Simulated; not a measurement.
# 1T-SnO2 under 2H-CrSe2, AA': dipole of the cell against applied field, fitted and tested on a withheld row

System: 1T-SnO2 under 2H-CrSe2, AA', 2 O, 1 Sn, 2 Se and 1 Cr in the cell. Cell as run: a = 3.201, b = 3.201, c = 26.054 Å, angles 90.0, 90.0, 120.0°, 6 atoms. From the study “Stack of 1T-SnO2 under 2H-CrSe2, upper layer turned by 180° in a perpendicular field”.

Method: plane-wave DFT, PBE-D3(BJ), built-in PAW; response to a field along the normal, atoms held. Semilocal functionals give gaps that are too small, and excitons are not included. The main runs have no spin polarisation; a magnetic state could lie lower and would change these results. Spin-orbit coupling is left out, which matters for the bands of elements this heavy.

Computed values, one withheld:

```
applied field (V/Å)  dipole of the cell (e·Å)
              -0.05                   -0.0006
                  0                    0.0216
               0.05                    0.0438
                0.1                         ?
                0.2                    0.1110
                0.3                    0.1561
```

What dipole of the cell should the row at applied field = 0.1 V/Å hold? Fit a suitable law to the other rows.

**Law.** In a weak field the induced dipole is proportional to the field, so the points should lie on a straight line whose intercept is the permanent dipole. In symbols, p = c0 + c1 F, with dipole of the cell in e·Å.

**Fit.** Least squares on 5 rows: the means are 0.1 for F and 0.06638 for the value; the sums about the means are Sxx = 0.085 and Sxy = 0.03806. So c1 = Sxy/Sxx = 0.447765 and c0 = 0.06638 − c1 × 0.1 = 0.021604.

| applied field (V/Å) | computed | fit | computed − fit |
| --- | --- | --- | --- |
| -0.05 | -0.0006 | -0.00078 | 0.00018 |
| 0 | 0.0216 | 0.02160 | 0.00000 |
| 0.05 | 0.0438 | 0.04399 | -0.00019 |
| 0.2 | 0.1110 | 0.11116 | -0.00016 |
| 0.3 | 0.1561 | 0.15593 | 0.00017 |

The slope, 0.448 e Å²/V, is the response of the cell; times 14.40 eV Å it is a polarisability volume α of 6.45 Å³. Over the cell's area of 8.873 Å², 4πα/A = 9.13 Å, which in a slab model is d (1 − 1/ε).

**Prediction.** At applied field = 0.1 V/Å the law predicts 0.06638 e·Å. The computed value is 0.0661 e·Å, 0.00028 below the prediction (0.4 % of it). The row lies between fitted rows, so this is an interpolation. The miss is 1.8 times the rms residual of the fit, 0.00016.

Measured cost of this study's runs, whether or not they are used above (PBE-D3(BJ), CrSnSe2O2, 6 atoms, k-mesh 18×18×1, cutoff 420 eV), all on 4 threads of Intel Xeon Platinum 8488C (Sapphire Rapids), shared host:

| run | runs | wall time |
| --- | --- | --- |
| SCF, bands and DOS | 2 | 39 to 45 s each |
| SCF and bands | 4 | 22 to 25 s each |

[Logs are printed without paths, hosts, clocks, repeated set-up lines and the standing remarks that a program may print on its own settings, such as how far it seeks lower states.]

[Hosts, paths, dates, database ids (printed as entryN), source tags and the programs' standing remarks are cut or masked in the printed files.]

[Maps of the electrostatic potential energy from the program leave out the sawtooth potential of an applied field or a dipole correction, so their vacuum need not be flat; planar profiles and work functions include it.]
